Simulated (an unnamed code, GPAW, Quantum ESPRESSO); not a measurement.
# Simulated XPS, UPS and emission spectra of SnSe2, part 3 of 8

Aim: the valence spectrum of SnSe2 from He I to hard X-rays, and which orbitals make each feature.

unnamed code, Quantum ESPRESSO 7.5 and GPAW 26.7.0; DFT, PBEsol, plane-wave PAW, default files, scalar-relativistic (the session's first sound run).

So far. Step 2 (Self-consistent run, DOS and bands): At this level the gap is 0.66 eV on the path.

## 4. With LDA

This step: DFT, LDA, plane-wave PAW, default files, scalar-relativistic (unnamed code).

The run is repeated with LDA on the same cell, to see how much the levels hang on the functional.

Contents of input.yaml:

```yaml
crystal:
  lattice:
    - [3.811, 0.0, 0.0]
    - [-1.9055, 3.3004228138, 0.0]
    - [0.0, 0.0, 6.136]
  atoms:
    - { symbol: Sn, position: [0.0, 0.0, 0.0] }
    - { symbol: Se, position: [0.6666666667, 0.3333333333, 0.751] }
    - { symbol: Se, position: [0.3333333333, 0.6666666667, 0.249] }
kpoints:
  mp_grid: { grid: [12, 12, 4] }
  band_path:
    path:
      - [[0.0, 0.0, 0.0], [0.5, 0.0, 0.0], [0.333333, 0.333333, 0.0], [0.0, 0.0, 0.0], [0.0, 0.0, 0.5], [0.5, 0.0, 0.5], [0.333333, 0.333333, 0.5], [0.0, 0.0, 0.5]]
      - [[0.5, 0.0, 0.5], [0.5, 0.0, 0.0]]
      - [[0.333333, 0.333333, 0.5], [0.333333, 0.333333, 0.0]]
    npoints: 10
scf:
  occupations: { method: fermi_dirac, width: 0.02 }
  n_extra_bands: 10
hamiltonian:
  xc: lda
  pseudopotentials: { kind: paw }
output:
  forces: true
  stress: true
  dos:
    projected: true
    de: 0.05
    e_range: [-28, 12]
    nscf_kmesh: { grid: [18, 18, 8] }
  fatbands: true
```

Launch:

```sh
$ dft run input.yaml --threads 2 --pin off --max-ram 6144MiB --backend cpu --events-out ev --progress --plain --runs-dir out
```

Numbers of over 12 decimals in the logs are rounded to 6 here.

What it wrote:

```text
[...]
Crystal: 3 atoms, lattice volume = 77.178 Å³
Basis set: ecut = 420 eV, 1485 PW (Γ)
Bands: 33, of which v1, the nominal top of the filled ones, is band 23 counted from 1 (22 counted from 0)
Symmetry: 12 space group operations
[...]
k-points: 69 of 576
[...]
SCF iter   1: F=—  HF=-16647.000098 eV  |F-HF|=—  |Δ(HF+E_count)|=         —  Δρ=5.37e-3  dr2=9.93e-3  ethr=1.77e-3  ⟨swp⟩=6.4  Hψ=10510  notcnv=0  defer=25
[...]
SCF iter   7: F=-16646.994195 eV  HF=-16646.994195 eV  |F-HF|=4.15e-9  |Δ(HF+E_count)|=   4.27e-8  Δρ=2.68e-6  dr2=6.99e-9  ethr=2.17e-10  ⟨swp⟩=4.0  Hψ=6541  notcnv=0
SCF 1 converged in 7 iterations: F = -16646.994195 eV  dr2 = 6.99e-9
[...]
SCF converged after 7 iterations
Free energy (F): -16646.994195 eV
[...]
Internal energy: -16646.994195 eV  (E = F + TS)
E sigma→0 (E₀):  -16646.994195 eV
Fermi energy:    8.178855 eV
[...]
--- Forces (eV/Å), atoms counted from 1 ---
  atom   1  Sn     0.00000000    -0.00000000     0.00000000
  atom   2  Se    -0.00000000    -0.00000000    -0.48330607
  atom   3  Se     0.00000000     0.00000000     0.48330607
  max |Σ_I F_I| component: 5.55e-17 eV/Å
--- Stress (GPa, compression-positive) ---
        0.211226       0.000000      -0.000000
        0.000000       0.211226       0.000000
       -0.000000       0.000000       1.929097
  P = ⅓ Tr σ = 0.7838 GPa (7.838 kbar)
--- Band table (eV; the first three rows and the last of 69) ---
  k-point 0: bands = [... 19 lower, 7.1111, 7.4371, 7.4371, 7.8110, 8.6905, 10.6167, 12.3600, 12.3600, ... 6 higher]
  k-point 1: bands = [... 19 lower, 7.0587, 7.0587, 7.5219, 7.5219, 9.6089, 10.6188, 12.2198, 12.2198, ... 6 higher]
  k-point 2: bands = [... 19 lower, 7.0208, 7.0208, 7.5933, 7.5933, 10.1337, 10.5722, 12.0869, 12.0869, ... 6 higher]
  k-point 68: bands = [... 19 lower, 3.5725, 4.0626, 7.4521, 7.4521, 10.2615, 12.4218, 12.4218, 13.9203, ... 6 higher]
```

It took 20 s on 2 threads of Arm Neoverse V1, shared host; peak memory 0.54 GiB.

This step gave:

- free energy: -16646.9942 eV
- Fermi energy: 8.179 eV
- pressure: 0.7838 GPa
- gap on the k-mesh: 0.6385 eV
- share of occupied states in no projected shell: 0.0047 of the occupied states in the window
- gap on the path: 0.5877 eV
- least direct gap on the path: 0.8796 eV
- valence top on path: -7.00e-4 eV

The electronic bands at the labelled points (eV, zero at the valence-band maximum; v1 is the highest filled band, c1 the lowest empty one):

| point | v4 | v3 | v2 | v1 | c1 | c2 | c3 | c4 |
| --- | --- | --- | --- | --- | --- | --- | --- | --- |
| Γ | -0.75 | -0.42 | -0.42 | -0.05 | 0.83 | 2.75 | 4.50 | 4.50 |
| halfway | -2.42 | -2.05 | -0.26 | -0.17 | 1.85 | 3.74 | 5.27 | 5.54 |
| M | -2.98 | -2.74 | -1.29 | -0.34 | 1.01 | 3.60 | 5.30 | 5.34 |
| halfway | -3.38 | -2.94 | -1.34 | -1.29 | 1.40 | 5.12 | 5.16 | 6.35 |
| K | -3.78 | -3.41 | -1.59 | -1.59 | 1.25 | 6.51 | 6.51 | 7.07 |
| halfway | -3.49 | -1.48 | -1.32 | -0.19 | 2.06 | 4.80 | 4.96 | 5.57 |
| Γ | -0.75 | -0.42 | -0.42 | -0.05 | 0.83 | 2.75 | 4.50 | 4.50 |
| halfway | -0.80 | -0.80 | -0.34 | -0.34 | 1.75 | 2.76 | 4.36 | 4.36 |
| A | -0.84 | -0.84 | -0.27 | -0.27 | 2.27 | 2.71 | 4.22 | 4.22 |
| halfway | -1.90 | -1.81 | -1.49 | -0.46 | 1.55 | 4.32 | 5.56 | 5.67 |
| L | -2.57 | -2.06 | -0.90 | -0.74 | 0.70 | 4.07 | 4.68 | 5.75 |
| halfway | -3.65 | -2.83 | -0.65 | -0.46 | 1.62 | 4.49 | 5.17 | 5.50 |
| H | -4.29 | -3.80 | -0.41 | -0.41 | 2.40 | 4.56 | 4.56 | 6.06 |
| halfway | -2.85 | -1.96 | -0.99 | -0.87 | 2.10 | 4.39 | 5.71 | 5.79 |
| A | -0.84 | -0.84 | -0.27 | -0.27 | 2.27 | 2.71 | 4.22 | 4.22 |
| jump to L | -2.57 | -2.06 | -0.90 | -0.74 | 0.70 | 4.07 | 4.68 | 5.75 |
| halfway | -2.66 | -2.60 | -0.86 | -0.54 | 0.64 | 3.82 | 5.50 | 5.75 |
| M | -2.98 | -2.74 | -1.29 | -0.34 | 1.01 | 3.60 | 5.30 | 5.34 |
| jump to H | -4.29 | -3.80 | -0.41 | -0.41 | 2.40 | 4.56 | 4.56 | 6.06 |
| halfway | -4.07 | -3.62 | -1.00 | -1.00 | 1.78 | 5.44 | 5.44 | 6.58 |
| K | -3.78 | -3.41 | -1.59 | -1.59 | 1.25 | 6.51 | 6.51 | 7.07 |

Of the projections kept (Sn s, Sn p, Se s, Se p, not projected), the largest for each band there; the rest of the weight can lie on other orbitals:

| point | v4 | v3 | v2 | v1 | c1 | c2 | c3 | c4 |
| --- | --- | --- | --- | --- | --- | --- | --- | --- |
| Γ | Se p 0.79 | Se p 0.98 | Se p 0.98 | Se p 0.90 | Se p 0.44 | Sn p 0.68 | Sn p 0.75 | Sn p 0.75 |
| M | Se p 0.80 | Se p 0.68 | Se p 0.92 | Se p 0.98 | Se p 0.60 | Sn p 0.63 | not projected 0.93 | Sn p 0.60 |
| K | Se p 0.61 | Se p 0.63 | Se p 0.98 | Se p 0.98 | Se p 0.63 | Sn p 0.50 | Sn p 0.50 | Sn p 0.60 |
| Γ | Se p 0.79 | Se p 0.98 | Se p 0.98 | Se p 0.90 | Se p 0.44 | Sn p 0.68 | Sn p 0.75 | Sn p 0.75 |
| A | Se p 0.81 | Se p 0.81 | Se p 0.97 | Se p 0.97 | Se p 0.53 | Sn p 0.67 | Sn p 0.77 | Sn p 0.77 |
| L | Se p 0.66 | Se p 0.67 | Se p 0.94 | Se p 0.99 | Se p 0.62 | Sn p 0.46 | Sn p 0.38 | not projected 0.98 |

Simulated valence spectra by photon energy, shown to 13 eV, since a deeper line would dwarf them at some energies; the 100 % can be that line's tail at the edge; this run's widths, added to any smearing of the DOS itself: Gaussian 0.2 eV, Lorentzian 0.1 eV plus 0.03 an eV of depth. Table of intensity by binding energy, zero at the valence-band maximum; values in % of the maximum within 13 eV:

| binding energy (eV) | 21.2 eV | 60 eV | 1486.7 eV | 2984.3 eV | 9251.7 eV |
| --- | --- | --- | --- | --- | --- |
| -1.0 | 1.03 | 2.30 | 1.37 | 0.928 | 0.425 |
| -0.5 | 2.11 | 2.77 | 2.42 | 1.65 | 0.720 |
| 0.0 | 17.3 | 7.95 | 16.7 | 11.3 | 4.49 |
| 0.5 | 98.2 | 37.7 | 93.1 | 63.1 | 24.8 |
| 1.0 | 69.9 | 27.6 | 68.1 | 47.1 | 19.8 |
| 1.5 | 44.2 | 18.2 | 43.8 | 30.7 | 13.3 |
| 2.0 | 36.2 | 15.1 | 37.4 | 26.8 | 12.6 |
| 2.5 | 47.0 | 19.0 | 49.6 | 36.2 | 17.6 |
| 3.0 | 44.9 | 18.7 | 47.8 | 35.0 | 17.3 |
| 3.5 | 31.6 | 15.3 | 34.9 | 25.9 | 13.4 |
| 4.0 | 26.9 | 14.0 | 30.2 | 22.5 | 11.7 |
| 4.5 | 27.1 | 13.9 | 30.7 | 23.2 | 12.2 |
| 5.0 | 7.15 | 6.98 | 9.43 | 7.29 | 4.39 |
| 5.5 | 3.62 | 8.73 | 9.05 | 8.00 | 7.01 |
| 6.0 | 6.93 | 15.9 | 19.8 | 18.2 | 17.1 |
| 6.5 | 7.26 | 17.8 | 22.3 | 20.8 | 20.2 |
| 7.0 | 8.87 | 20.6 | 26.4 | 24.7 | 24.4 |
| 7.5 | 10.4 | 22.5 | 29.3 | 27.4 | 27.3 |
| 8.0 | 1.71 | 8.42 | 5.77 | 5.10 | 4.76 |
| 8.5 | 0.656 | 7.26 | 3.17 | 2.63 | 2.25 |
| 9.0 | 0.393 | 7.56 | 2.82 | 2.29 | 1.89 |
| 9.5 | 0.276 | 8.30 | 3.04 | 2.50 | 2.07 |
| 10.0 | 0.211 | 9.50 | 3.75 | 3.18 | 2.73 |
| 10.5 | 0.169 | 11.6 | 5.37 | 4.77 | 4.30 |
| 11.0 | - | 16.4 | 9.88 | 9.26 | 8.78 |
| 11.5 | - | 38.1 | 32.6 | 32.1 | 31.7 |
| 12.0 | - | 98.0 | 98.4 | 98.4 | 98.4 |
| 12.5 | - | 65.9 | 67.3 | 67.1 | 66.6 |

Maxima picked by a test of local sharpness, so broad peaks and shoulders can be missing; peaks within 0.45 eV of a curve's cut are left out. Valence peaks, by row:

| photon energy (eV) | binding energy (eV) | height (% of the maximum within 13 eV) | main shell | its share (%) |
| --- | --- | --- | --- | --- |
| 21.2 | 7.354 | 12.09 | Se 4p | 99.6 |
| 21.2 | 6.204 | 8.095 | Se 4p | 99.01 |
| 21.2 | 4.304 | 30.35 | Se 4p | 86.36 |
| 21.2 | 2.704 | 50.44 | Se 4p | 90.66 |
| 21.2 | 0.504 | 100 | Se 4p | 99.41 |
| 60 | 21.2 | 6353 | Sn 4d | 99.99 |
| 60 | 11.95 | 100 | Se 4s | 71.94 |
| 60 | 7.354 | 25.61 | Sn 5s | 51.71 |
| 60 | 6.254 | 18.37 | Sn 5s | 32.82 |
| 60 | 4.304 | 15.15 | Se 4p | 38.98 |
| 60 | 2.754 | 20.21 | Se 4p | 50.85 |
| 60 | 0.504 | 38.39 | Se 4p | 58.33 |
| 1487 | 21.2 | 936.8 | Sn 4d | 99.85 |
| 1487 | 11.95 | 100 | Se 4s | 90.96 |
| 1487 | 7.354 | 34.28 | Sn 5s | 51.15 |
| 1487 | 6.204 | 23.56 | Sn 5s | 33.04 |
| 1487 | 4.304 | 34.06 | Se 4p | 69.92 |
| 1487 | 2.704 | 53.2 | Se 4p | 78.08 |
| 1487 | 0.504 | 94.77 | Se 4p | 95.3 |
| 2984 | 21.2 | 461.1 | Sn 4d | 99.73 |
| 2984 | 11.95 | 100 | Se 4s | 93.23 |
| 2984 | 7.354 | 32.12 | Sn 5s | 59.95 |
| 2984 | 6.254 | 21.83 | Sn 5s | 40.14 |
| 2984 | 4.304 | 25.55 | Se 4p | 62.86 |
| 2984 | 2.704 | 38.89 | Se 4p | 72.03 |
| 2984 | 0.504 | 64.25 | Se 4p | 94.78 |
| 9252 | 21.2 | 92.46 | Sn 4d | 98.89 |
| 9252 | 11.95 | 100 | Se 4s | 95.76 |
| 9252 | 7.354 | 31.99 | Sn 5s | 74.89 |
| 9252 | 6.254 | 20.84 | Sn 5s | 52.31 |
| 9252 | 4.354 | 13.29 | Se 4p | 45.2 |
| 9252 | 2.754 | 19 | Se 4p | 55.38 |
| 9252 | 0.504 | 25.26 | Se 4p | 90.79 |

Spectra as before, but with a recipe of its own (widths, and in some runs the light), which changes peak heights and what is resolved: Gaussian 0.2 eV, Lorentzian 0.1 eV plus 0.03 times the binding energy, linear light, analyser at 0°, Fermi edge at 20 K; some photon energies differ too.

The two runs compared:

| quantity | this run | base run | difference |
| --- | --- | --- | --- |
| gap on the path (eV) | 0.5877 | 0.6571 | -0.0694 |
| least direct gap on the path (eV) | 0.8796 | 1.0063 | -0.127 |
| gap on the k-mesh (eV) | 0.63854 | 0.70458 | -0.0660 |

The two runs differ clearly in the least direct gap on the path: 0.880 eV against 1.01 eV.

At this level the gap is 0.59 eV on the path.

(Part 3 of 8 ends here.)

[Logs are printed without paths, hosts, clocks, repeated set-up lines and the standing remarks that a program may print on its own settings, such as how far it seeks lower states.]

[Hosts, paths, dates, database ids (printed as entryN), source tags and the programs' standing remarks are cut or masked in the printed files.]

[Maps of the electrostatic potential energy from the unnamed code leave out the sawtooth potential of an applied field or a dipole correction, so their vacuum need not be flat; work functions include it.]

[Peak lists hold at most the 14 tallest peaks of each spectrum; further lines can be left out.]
